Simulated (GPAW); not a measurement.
## Na chain with one H atom in line: current against bias, fitted and tested on a withheld row

System: Na chain with one H atom in line, 12 Na and 1 H in the cell. Cell as run: a = 9.000, b = 9.000, c = 39.891 Å, angles 90.0, 90.0, 90.0°, 13 atoms. From the study “The basis that the transmission of a Na chain with one H atom in line needs”.

Method: GPAW LCAO, PAW setups; Landauer transmission from Green's functions with principal layers (ASE), zero bias; GPAW LCAO, PAW setups; Landauer transmission from Green's functions with principal layers (ASE), zero bias (GPAW 26.7.0). Settings shared by all rows: DZP basis, PBE, grid spacing 0.2 Å, smearing width 0.1 eV, energies (-2, 2, 0.05) eV, broadening 0.0001 eV, 1×1×2 SCF mesh, 9 k-points along the leads, period 13.2 Å, temperature 300 K. The geometry was built from estimated bond lengths and not relaxed, so the numbers describe this model structure. The run had no spin polarisation, so a magnetic state, which chains and small molecules with open shells often have, wasn't tested. The currents use the zero-bias T(E) throughout, which holds only while the bias is small against the distance to the nearest feature.

Current through one cell, from the zero-bias transmission. not self-consistent under bias; the bias window is split evenly.

Results; the value marked ? is withheld:

| bias (V) | current (μA) |
| --- | --- |
| 0.1 | 1.04 |
| 0.2 | 2.08 |
| 0.5 | ? |
| 1 | 9.27 |
| 1.5 | 13.08 |
| 2 | 15.35 |

**Question.** What current should the row at bias = 0.5 V hold? Fit a suitable law to the other rows.

**Law.** With a transmission fixed at zero bias and a window split evenly, the current is odd in the bias: the first term is the conductance and the next ones follow the change of the transmission across the window. In symbols, I = c1 V + c3 V³ + c5 V⁵, with current in μA.

**Fit.** Least squares on 5 rows gives c1 = 9.8076, c3 = -0.44438 and c5 = -0.021998.

| bias (V) | computed | fit | computed − fit |
| --- | --- | --- | --- |
| 0.1 | 1.04 | 0.980 | 0.060 |
| 0.2 | 2.08 | 1.958 | 0.122 |
| 1 | 9.27 | 9.341 | -0.071 |
| 1.5 | 13.08 | 13.045 | 0.035 |
| 2 | 15.35 | 15.356 | -0.006 |

In this fit the linear term is a conductance of 0.127 G₀ (G₀ = 77.48 μS).

**Prediction.** At bias = 0.5 V the law predicts 4.848 μA. The computed value is 5.03 μA, 0.182 above the prediction (3.8 % of it). The row lies between fitted rows, so this is an interpolation. The miss is 2.6 times the rms residual of the fit, 0.070.

Cost of the run (GPAW, transmission, PBE, LCAO, Na12H, 13 atoms, k-mesh 1×1×2, basis dzp, transverse mesh 1×1): 76 s of wall time on 1 thread of Arm Neoverse V2, shared host.

[Hosts, paths, dates, database ids (printed as entryN), source tags and the programs' standing remarks are cut or masked in the printed files.]
